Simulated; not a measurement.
# Decaying states in the gap of BTe2AsO2

A new crystal, BTe2AsO2: structure, gap and complex bands. It is built by putting Te for part of the O in the BAsO4 structure of space group I-4, with the volume rescaled by atomic radii. The parent structure comes from the Materials Project.

Method: PBE DFT, plane waves, PAW files, in the first sound run; inputs show where later runs differ.

The structure was built from a prototype and need not be the compound's stable phase.

## Step 1: The structure

The structure is triclinic, space group P1 (No. 1). Conventional cell: a = 5.304 Å, b = 5.304 Å, c = 5.499 Å, α = 118.83°, β = 118.83°, γ = 90.00°. B has 2 O at 1.74 Å and 2 Te at 1.74 Å nearest. Nearest to As lie 2 O at 2.00 Å and 2 Te at 2.00 Å. Nearest to O lie 1 B at 1.74 Å and 1 As at 2.00 Å. Te has 1 B at 1.74 Å and 1 As at 2.00 Å and 1 Te at 2.79 Å nearest. Te has 1 B at 1.74 Å and 1 As at 2.00 Å and 1 Te at 2.79 Å nearest. It derives from BAsO4. Te for part of the O in the BAsO4 structure of space group I-4. Farther neighbours and most contacts between anions are not listed.

## Step 2: Cell and atoms at rest

The substituted atoms don't fit the parent's cell, so cell and atoms relax together. A small smearing keeps the run stable in case the gap closes on the way.

Input file input.yaml:

```yaml
crystal:
  lattice:
    - [-2.6519849904, 2.6519849904, 4.0216981044]
    - [2.6519849904, -2.6519849904, 4.0216981044]
    - [2.6519849904, 2.6519849904, -4.0216981044]
  atoms:
    - { symbol: B, position: [0.25, 0.75, 0.5] }
    - { symbol: As, position: [0.0, 0.0, 0.0] }
    - { symbol: O, position: [0.14392095, 0.02663989, 0.43559105] }
    - { symbol: O, position: [0.2916701, 0.85607905, 0.88271894] }
    - { symbol: Te, position: [0.59104884, 0.7083299, 0.56440895] }
    - { symbol: Te, position: [0.97336011, 0.40895116, 0.11728106] }
kpoints:
  mp_grid: { grid: [6, 6, 6] }
scf:
  occupations: { method: gaussian, width: 0.03 }
hamiltonian:
  xc: pbe
output:
  forces: true
  stress: true
relax:
  f_tol: 0.02
  max_steps: 60
  cell: {}
```

Command:

```bash
$ dft run input.yaml --threads 2 --pin off --max-ram 4096MiB --backend cpu --events-out ev --progress --plain --runs-dir out
```

Numbers of over 12 decimals in the logs are rounded to 6 here.

Output:

```text
Engine: dft, x86_64-unknown-linux-gnu
Pseudopotentials: kind: paw
Pseudopotential: B, paw, valence charge 3, recommended cutoff 420 eV (normal), B.paw
Pseudopotential: As, paw, valence charge 15, recommended cutoff 420 eV (normal), As.paw
Pseudopotential: O, paw, valence charge 6, recommended cutoff 420 eV (normal), O.paw
Pseudopotential: Te, paw, valence charge 16, recommended cutoff 420 eV (normal), Te.paw
Functional definition: PBE
  parameter kappa = 0.804
  parameter beta = 0.066725
  exchange = pbe_x(kappa = kappa, mu = beta*pi^2/3)
  correlation = pbe_c(beta = beta)
Crystal: 6 atoms, lattice volume = 113.139 Å³
Basis set: ecut = 420 eV, 2221 PW (Γ), exchange–correlation on 80×80×80 points (8 copies of the dense FFT grid, shifted against one another)
Bands: 38, of which v1, the nominal top of the filled ones, is band 31 counted from 1 (30 counted from 0)
Symmetry: 1 space group operations
Space group: P1 (ITA 1), of the structure as read, at distance tolerance 4.8e-5 Å
k-points: 112 of 216 (time reversal used)
Non-local potential: B, projectors of the file, l = 0: 2, l = 1: 2, l = 2: 1
Non-local potential: As, projectors of the file, l = 0: 2, l = 1: 2, l = 2: 3, l = 3: 1
Non-local potential: O, projectors of the file, l = 0: 2, l = 1: 2, l = 2: 1
Non-local potential: Te, projectors of the file, l = 0: 2, l = 1: 2, l = 2: 2, l = 3: 2
PAW form: soft (Blöchl's): semilocal exchange-correlation on the pseudo side does not see the compensation charge
PAW one-centre angular grid: B, 110 points (default); XC on 64 Gauss nodes
PAW one-centre angular grid: As, 590 points (default); XC on 64 Gauss nodes
PAW one-centre angular grid: O, 110 points (default); XC on 64 Gauss nodes
PAW one-centre angular grid: Te, 590 points (default); XC on 64 Gauss nodes
Initial density: superposition of atomic densities (neutral atoms: chi_scale 0, normalization atom), corrected by the library's trained network
Initial wavefunctions: pseudopotential atomic-orbital guess
Functional: x = pbe(κ = 0.804, μ = 0.219515), c = pbe(β = 0.066725)
SCF iter   1: F=—  HF=-20090.532307 eV  |F-HF|=—  |Δ(HF+E_count)|=         —  Δρ=8.74e-3  dr2=4.36e-2  ethr=1.77e-3  ⟨swp⟩=7.1  Hψ=19398  notcnv=0  defer=32
preconditioner: auto → Resta (q_TF=auto, 2.468 Å⁻¹)  ε∞=3.8  [insulator: Δε(μ)=0.972 eV  Ē_g=11.892 eV  σ=0.030 eV  W_gap=1.00  n_scr=26 (ndim 8)  ℏωp=19.7 eV  f_vac=0.154  D(μ)=0.00/eV (n_scr^D=0)  ε∞_Penn≈3.8]
SCF iter   2: F=—  HF=-20090.530949 eV  |F-HF|=—  |Δ(HF+E_count)|=   1.36e-3  Δρ=4.11e-3  dr2=9.14e-3  ethr=7.03e-5  ⟨swp⟩=2.2  Hψ=7412  notcnv=0  defer=243
SCF iter   3: F=—  HF=-20090.532404 eV  |F-HF|=—  |Δ(HF+E_count)|=   1.46e-3  Δρ=2.29e-3  dr2=5.54e-3  ethr=1.47e-5  ⟨swp⟩=2.0  Hψ=6342  notcnv=0  defer=243
SCF iter   4: F=—  HF=-20090.531797 eV  |F-HF|=—  |Δ(HF+E_count)|=   6.07e-4  Δρ=5.54e-4  dr2=2.97e-4  ethr=8.94e-6  ⟨swp⟩=2.0  Hψ=5696  notcnv=0  defer=243
SCF iter   5: F=—  HF=-20090.531825 eV  |F-HF|=—  |Δ(HF+E_count)|=   2.77e-5  Δρ=1.93e-4  dr2=3.83e-5  ethr=4.79e-7  ⟨swp⟩=2.0  Hψ=5292  notcnv=0  defer=243
SCF iter   6: F=—  HF=-20090.531852 eV  |F-HF|=—  |Δ(HF+E_count)|=   2.72e-5  Δρ=1.06e-4  dr2=1.24e-5  ethr=6.18e-8  ⟨swp⟩=2.0  Hψ=5723  notcnv=0  defer=243
SCF iter   7: F=—  HF=-20090.531856 eV  |F-HF|=—  |Δ(HF+E_count)|=   3.53e-6  Δρ=5.17e-5  dr2=3.03e-6  ethr=2.00e-8  ⟨swp⟩=2.0  Hψ=5739  notcnv=0  defer=243
SCF iter   8: F=—  HF=-20090.531857 eV  |F-HF|=—  |Δ(HF+E_count)|=   1.14e-6  Δρ=1.28e-5  dr2=2.73e-7  ethr=4.89e-9  ⟨swp⟩=2.4  Hψ=6025  notcnv=0  defer=243
SCF iter   9: F=-20090.531857 eV  HF=-20090.531857 eV  |F-HF|=5.09e-8  |Δ(HF+E_count)|=   3.71e-7  Δρ=4.57e-6  dr2=3.47e-8  ethr=1.61e-10  ⟨swp⟩=5.0  Hψ=14639  notcnv=0
SCF 1 converged in 9 iterations: F = -20090.531857 eV  dr2 = 3.47e-8
  greatest PAW one-centre occupation: 1.000 electrons in one spin orbital (limit 2), on the As atom at site 1 (counted from 0), in its partial waves of l = 2
relax step   1: F+E_penalty+E_count = -20090.53185739 eV  Δ(F+E_penalty+E_count) = +0.000e0 eV  max|allowed force component| = 1.994e1 eV/Å  Δτ_max = 0.0000 Å  P = +53.310 GPa  Ω = 113.139 Å³  (9 SCF iters, dr2 threshold 1.00e-7 eV, accepted)
Crystal: 6 atoms, lattice volume = 119.611 Å³
Basis set: ecut = 420 eV, 2341 PW (Γ), exchange–correlation on 80×80×80 points (8 copies of the dense FFT grid, shifted against one another)
Initial density: handed on by an earlier stage of this run
Initial wavefunctions: those handed on with the density
iter 1 solved again at ethr=1.24e-3 eV; its pass at ethr=3.10e-3 eV (dr2=7.69e-1 eV) is discarded
SCF iter   1: F=—  HF=-20100.614582 eV  |F-HF|=—  |Δ(HF+E_count)|=         —  Δρ=2.34e-2  dr2=7.71e-1  ethr=1.24e-3  ⟨swp⟩=1.5  Hψ=23396  notcnv=0
preconditioner: auto → Resta (q_TF=auto, 2.445 Å⁻¹)  ε∞=3.8  [insulator: Δε(μ)=0.621 eV  Ē_g=11.513 eV  σ=0.030 eV  W_gap=1.00  n_scr=26 (ndim 8)  ℏωp=19.2 eV  f_vac=0.152  D(μ)=0.00/eV (n_scr^D=0)  ε∞_Penn≈3.8]
SCF iter   2: F=—  HF=-20100.438658 eV  |F-HF|=—  |Δ(HF+E_count)|=   1.76e-1  Δρ=1.10e-2  dr2=1.37e-1  ethr=1.24e-3  ⟨swp⟩=3.0  Hψ=6858  notcnv=0
SCF iter   3: F=—  HF=-20100.421597 eV  |F-HF|=—  |Δ(HF+E_count)|=   1.71e-2  Δρ=7.02e-3  dr2=4.96e-2  ethr=2.21e-4  ⟨swp⟩=3.5  Hψ=8766  notcnv=0  defer=7
SCF iter   4: F=—  HF=-20100.413329 eV  |F-HF|=—  |Δ(HF+E_count)|=   8.27e-3  Δρ=1.64e-3  dr2=3.12e-3  ethr=8.00e-5  ⟨swp⟩=2.4  Hψ=6750  notcnv=0  defer=258
SCF iter   5: F=—  HF=-20100.413829 eV  |F-HF|=—  |Δ(HF+E_count)|=   5.00e-4  Δρ=6.12e-4  dr2=4.55e-4  ethr=5.04e-6  ⟨swp⟩=2.0  Hψ=5431  notcnv=0  defer=258
SCF iter   6: F=—  HF=-20100.413971 eV  |F-HF|=—  |Δ(HF+E_count)|=   1.42e-4  Δρ=4.32e-4  dr2=2.18e-4  ethr=7.35e-7  ⟨swp⟩=2.1  Hψ=5791  notcnv=0  defer=258
SCF iter   7: F=—  HF=-20100.413982 eV  |F-HF|=—  |Δ(HF+E_count)|=   1.19e-5  Δρ=9.70e-5  dr2=1.28e-5  ethr=3.51e-7  ⟨swp⟩=2.0  Hψ=5644  notcnv=0  defer=258
SCF iter   8: F=—  HF=-20100.413993 eV  |F-HF|=—  |Δ(HF+E_count)|=   1.01e-5  Δρ=3.34e-5  dr2=1.65e-6  ethr=2.07e-8  ⟨swp⟩=2.0  Hψ=7452  notcnv=0  defer=258
SCF iter   9: F=-20100.413996 eV  HF=-20100.413995 eV  |F-HF|=2.54e-7  |Δ(HF+E_count)|=   2.67e-6  Δρ=9.15e-6  dr2=1.84e-7  ethr=9.68e-10  ⟨swp⟩=5.0  Hψ=16148  notcnv=0
SCF 2 converged in 9 iterations: F = -20100.413996 eV  dr2 = 1.84e-7
relax step   2: F+E_penalty+E_count = -20100.41399557 eV  Δ(F+E_penalty+E_count) = -9.882e0 eV  max|allowed force component| = 1.056e1 eV/Å  Δτ_max = 0.1951 Å  P = +18.774 GPa  Ω = 119.611 Å³  energy of the carried Pulay correction = -1.080e-2 eV  (9 SCF iters, dr2 threshold 6.00e-7 eV, accepted)
[...]
relax step  36: F+E_penalty+E_count = -20106.57795167 eV  Δ(F+E_penalty+E_count) = -1.241e-2 eV  max|allowed force component| = 4.518e-3 eV/Å  Δτ_max = 0.0000 Å  P = +0.056 GPa  Ω = 137.218 Å³  stress off target by 2.48e-1 GPa  SCF on the basis re-selected at this cell (its energy is not comparable with the rows above)  (8 SCF iters)
relax step  37: F+E_penalty+E_count = -20106.57751356 eV  Δ(F+E_penalty+E_count) = +4.381e-4 eV  max|allowed force component| = 2.963e-2 eV/Å  Δτ_max = 0.0206 Å  P = +0.048 GPa  Ω = 138.542 Å³  energy of the carried Pulay correction = -1.887e-3 eV  (7 SCF iters, dr2 threshold 1.53e-7 eV, accepted)
relax step  38: F+E_penalty+E_count = -20106.57787858 eV  Δ(F+E_penalty+E_count) = -3.650e-4 eV  max|allowed force component| = 1.855e-2 eV/Å  Δτ_max = 0.0194 Å  P = +0.021 GPa  Ω = 139.115 Å³  energy of the carried Pulay correction = -2.674e-3 eV  (7 SCF iters, dr2 threshold 8.31e-8 eV, accepted)
relax step  39: F+E_penalty+E_count = -20106.57803517 eV  Δ(F+E_penalty+E_count) = -1.566e-4 eV  max|allowed force component| = 2.003e-2 eV/Å  Δτ_max = 0.0128 Å  P = +0.007 GPa  Ω = 139.229 Å³  energy of the carried Pulay correction = -2.819e-3 eV  (7 SCF iters, dr2 threshold 1.39e-8 eV, accepted)
relax step  40: F+E_penalty+E_count = -20106.57860608 eV  Δ(F+E_penalty+E_count) = -5.709e-4 eV  max|allowed force component| = 1.633e-2 eV/Å  Δτ_max = 0.0116 Å  P = +0.006 GPa  Ω = 138.938 Å³  energy of the carried Pulay correction = -2.438e-3 eV  (7 SCF iters, dr2 threshold 2.51e-8 eV, accepted)
relax step  41: F+E_penalty+E_count = -20106.57866679 eV  Δ(F+E_penalty+E_count) = -6.070e-5 eV  max|allowed force component| = 1.261e-2 eV/Å  Δτ_max = 0.0107 Å  P = -0.003 GPa  Ω = 138.941 Å³  energy of the carried Pulay correction = -2.447e-3 eV  (7 SCF iters, dr2 threshold 8.66e-9 eV, accepted)
relax step  42: F+E_penalty+E_count = -20106.58218978 eV  Δ(F+E_penalty+E_count) = -3.523e-3 eV  max|allowed force component| = 1.288e-2 eV/Å  Δτ_max = 0.0000 Å  P = +0.013 GPa  Ω = 138.941 Å³  stress off target by 9.44e-2 GPa  SCF on the basis re-selected at this cell (its energy is not comparable with the rows above)  (7 SCF iters)
relax step  43: F+E_penalty+E_count = -20106.58174787 eV  Δ(F+E_penalty+E_count) = +4.419e-4 eV  max|allowed force component| = 4.590e-2 eV/Å  Δτ_max = 0.0168 Å  P = +0.013 GPa  Ω = 139.506 Å³  energy of the carried Pulay correction = -7.770e-4 eV  (8 SCF iters, dr2 threshold 2.23e-8 eV, accepted)
relax step  44: F+E_penalty+E_count = -20106.58193049 eV  Δ(F+E_penalty+E_count) = -1.826e-4 eV  max|allowed force component| = 2.727e-2 eV/Å  Δτ_max = 0.0123 Å  P = +0.029 GPa  Ω = 139.537 Å³  energy of the carried Pulay correction = -8.224e-4 eV  (6 SCF iters, dr2 threshold 1.32e-7 eV, accepted)
relax step  45: F+E_penalty+E_count = -20106.58201282 eV  Δ(F+E_penalty+E_count) = -8.234e-5 eV  max|allowed force component| = 9.342e-3 eV/Å  Δτ_max = 0.0030 Å  P = -0.006 GPa  Ω = 139.503 Å³  energy of the carried Pulay correction = -7.860e-4 eV  (5 SCF iters, dr2 threshold 4.65e-8 eV, accepted)
Basis set: ecut = 420 eV, 2739 PW (Γ), exchange–correlation on 90×108×64 points (8 copies of the dense FFT grid, shifted against one another)
iter 1 solved again at ethr=3.12e-7 eV; its pass at ethr=3.10e-3 eV (dr2=1.93e-4 eV) is discarded
SCF iter   1: F=—  HF=-20106.582307 eV  |F-HF|=—  |Δ(HF+E_count)|=         —  Δρ=1.25e-4  dr2=1.01e-6  ethr=3.12e-7  ⟨swp⟩=3.0  Hψ=29831  notcnv=0
preconditioner: auto → Resta (q_TF=auto, 2.383 Å⁻¹)  ε∞=4.2  [insulator: Δε(μ)=1.015 eV  Ē_g=9.244 eV  σ=0.030 eV  W_gap=1.00  n_scr=28 (ndim 8)  ℏωp=16.6 eV  f_vac=0.136  D(μ)=0.00/eV (n_scr^D=0)  ε∞_Penn≈4.2]
SCF iter   2: F=—  HF=-20106.582810 eV  |F-HF|=—  |Δ(HF+E_count)|=   5.03e-4  Δρ=6.30e-5  dr2=2.66e-7  ethr=1.63e-9  ⟨swp⟩=2.5  Hψ=6261  notcnv=0
SCF iter   3: F=—  HF=-20106.582988 eV  |F-HF|=—  |Δ(HF+E_count)|=   1.79e-4  Δρ=1.47e-5  dr2=6.93e-8  ethr=4.29e-10  ⟨swp⟩=2.0  Hψ=6048  notcnv=0
SCF iter   4: F=—  HF=-20106.582995 eV  |F-HF|=—  |Δ(HF+E_count)|=   7.08e-6  Δρ=9.92e-7  dr2=1.29e-9  ethr=1.12e-10  ⟨swp⟩=2.0  Hψ=6023  notcnv=0
SCF iter   5: F=—  HF=-20106.582995 eV  |F-HF|=—  |Δ(HF+E_count)|=   1.14e-9  Δρ=5.16e-7  dr2=4.68e-10  ethr=2.08e-12  ⟨swp⟩=2.0  Hψ=6048  notcnv=0
SCF iter   6: F=—  HF=-20106.582995 eV  |F-HF|=—  |Δ(HF+E_count)|=   1.63e-9  Δρ=3.02e-7  dr2=1.40e-10  ethr=1.00e-12  ⟨swp⟩=2.0  Hψ=6044  notcnv=0
SCF iter   7: F=-20106.582995 eV  HF=-20106.582995 eV  |F-HF|=2.91e-11  |Δ(HF+E_count)|=  1.02e-10  Δρ=9.99e-8  dr2=1.41e-11  ethr=1.00e-12  ⟨swp⟩=5.0  Hψ=13936  notcnv=0
SCF 46 converged in 7 iterations: F = -20106.582995 eV  dr2 = 1.41e-11
relax step  46: F+E_penalty+E_count = -20106.58299518 eV  Δ(F+E_penalty+E_count) = -9.824e-4 eV  max|allowed force component| = 9.541e-3 eV/Å  Δτ_max = 0.0000 Å  P = -0.002 GPa  Ω = 139.503 Å³  stress off target by 3.54e-2 GPa  SCF on the basis re-selected at this cell (its energy is not comparable with the rows above)  (7 SCF iters)
basis re-selected at this cell: Δ(F+E_penalty+E_count) = -9.824e-4 eV, ΔP = +0.004 GPa vs the last step (what re-selecting the basis moved, of the pressure what is left beyond the Pulay correction that the steps carried, after the strain that the cell walked since its last selection, with what the two solves' SCF thresholds leave and, on support functions, any second-order correction that the steps lacked; it is no measure of the basis error at this ecutwfc). The dense FFT grid was sized anew with the basis: this SCF ran on 45×54×32 points, the steps before it on 45×50×32, so part of this shift can come from that change (see relax.cell in the input reference). [rest of the remark cut]
SCF converged after 7 iterations
Free energy (F): -20106.582995 eV
Harris-Foulkes:  -20106.582995 eV  (|F-HF|=2.91e-11)
Internal energy: -20106.582995 eV  (E = F + TS)
E sigma→0 (E₀):  -20106.582995 eV
Fermi energy:    6.639725 eV
--- Per-component energies (eV) ---
  E_band       = -966.612586
  E_kinetic    = 858.668803
  E_local      = -6325.352653  (includes V_loc(G=0)·N_el)
  E_nonlocal   = -1181.838689
  E_hartree    = 3397.070309
  E_xc         = -503.908920
  E_vxc        = -508.953091  (∫ρ·V_xc dr)
  E_paw        = -11555.487656  (= ΣΔE_a)
  E_vpaw       = -603.282298  (= ΣTr[D̂ρ^β])
  E_aug_tail   = 0.004580  (compensation charges beyond the density's cutoff)
  E_ewald      = -4795.738769
  E_smearing   = -0.000000  (= −TS)
  E_closure    = -0.000000  (closes the sum)
  Σ components = -20106.582995   (vs F -20106.582995, Δ=0.00e0)
--- Forces (eV/Å), atoms counted from 1 ---
  atom   1  B     -0.00821855     0.00837112    -0.00800058
  atom   2  As    -0.00954108     0.00077869     0.00016436
  atom   3  O      0.00806096    -0.00032647     0.00497306
  atom   4  O      0.00641992    -0.00545608    -0.00495401
  atom   5  Te     0.00012912    -0.00042347     0.00405868
  atom   6  Te     0.00315051    -0.00294379     0.00375786
  max |Σ_I F_I| component: 8.80e-7 eV/Å
--- Stress (GPa, compression-positive) ---
       -0.016616       0.017843       0.023314
        0.017839       0.000296       0.004648
        0.023319       0.004651       0.009681
  P = ⅓ Tr σ = -0.0022 GPa (-0.022 kbar)
--- Relaxed structure (41 steps of the walk, 39 accepted, 5 SCFs on fresh bases) ---
  F+E_penalty+E_count = -20106.58299518 eV   max|allowed force component| = 9.541e-3 eV/Å   (the final SCF, on the basis selected at the relaxed cell)
  cell:  # Å, volume = 139.5029 Å³
    - [-2.419404, 3.404010, 4.662598]
    - [4.447575, -2.624861, 5.486228]
    - [1.479430, 1.684887, -4.148812]
  atoms:
    - { symbol: B, position: [0.230776, 0.801716, 0.566380] }
    - { symbol: As, position: [0.085674, 0.013770, 0.133406] }
    - { symbol: O, position: [0.220863, -0.014842, 0.553932] }
    - { symbol: O, position: [0.269802, 0.843279, 0.925868] }
    - { symbol: Te, position: [0.580939, 0.654518, 0.470206] }
    - { symbol: Te, position: [0.861947, 0.451559, -0.149791] }
```

The job ended after 5.5 min (2 threads of AMD EPYC 9R45, shared host; peak memory 0.8 GiB; 11 min of CPU time).

Relaxation path (22 of 46):

```csv
step,energy less that of the first step (eV),largest force component (eV/Å),pressure (GPa),volume (Å³)
1,0.0000,19.9424,53.31,113.14
3,-13.1150,5.0035,7.00,120.04
5,-14.8364,0.8734,2.02,128.60
7,-15.1604,1.1255,0.87,127.31
10,-15.5067,0.5867,-1.05,125.63
12,-15.5463,0.1235,0.12,123.61
14,-15.5612,0.0722,-0.18,122.15
16,-15.5642,0.0532,-0.03,121.62
18,-15.5655,0.0403,0.00,121.20
20*,-15.8070,0.0558,2.15,121.18
22,-15.9254,0.3278,0.42,132.17
25,-15.9635,0.0378,0.05,132.73
27*,-16.0181,0.0082,0.29,132.91
29,-16.0327,0.0514,0.13,136.44
31,-16.0337,0.0337,0.09,136.79
33,-16.0332,0.0192,-0.01,137.40
35,-16.0337,0.0059,-0.01,137.22
37,-16.0457,0.0296,0.05,138.54
40,-16.0467,0.0163,0.01,138.94
42*,-16.0503,0.0129,0.01,138.94
44,-16.0501,0.0273,0.03,139.54
46*,-16.0511,0.0095,0.00,139.50
```

Relaxation steps marked * repeat the geometry before them on a plane-wave basis chosen anew for their cell, so energy and pressure can jump there. Other such steps can lie between the rows shown. Relaxation steps 15, 30 were tried and not accepted.

```csv
cell as run,before,after,change
a (Å),5.499,6.259,+13.8 %
b (Å),5.499,7.535,+37.0 %
c (Å),5.499,4.716,-14.2 %
α (°),122.33,125.44,+2.5 %
β (°),122.33,125.61,+2.7 %
γ (°),86.00,82.83,-3.7 %
volume (Å³/atom),18.86,23.25,+23.3 %
```

The atoms that moved most (Å, as changes of fractional coordinates times the final cell):

```csv
atom,dx,dy,dz,length
Te6,0.064,-0.941,0.822,1.251
O3,-0.196,0.570,-0.360,0.702
As2,0.051,0.480,-0.078,0.489
B1,0.375,-0.089,-0.081,0.394
Te5,-0.354,-0.052,0.048,0.361
O4,0.060,0.032,-0.351,0.358
```

Final coordinates:

```xyz
6
Lattice="-2.4194 3.4040 4.6626 4.4476 -2.6249 5.4862 1.4794 1.6849 -4.1488" Properties=species:S:1:pos:R:3 pbc="T T T"
B     3.8453   -0.3645    3.1246
As    0.0513    0.4803   -0.0785
O     0.2191    1.7241   -1.3498
O     4.4675    0.2649    2.0431
Te    2.2011    1.0518    4.3487
Te   -0.2987    1.4964    7.1177
```

This step gave:

```
free energy  : -20106.5830 eV
Fermi energy : 6.640 eV
pressure     : -0.002213 GPa
```

The largest force component on a free atom ends at 0.0095 eV/Å.

[end of part 1 of 3]

[Logs are printed without paths, hosts, clocks, repeated set-up lines and the standing remarks that a program may print on its own settings, such as how far it seeks lower states.]

[Hosts, paths, dates, database ids (printed as entryN), source tags and the programs' standing remarks are cut or masked in the printed files.]

[New means built here by substitution; the compound itself may be known and measured.]
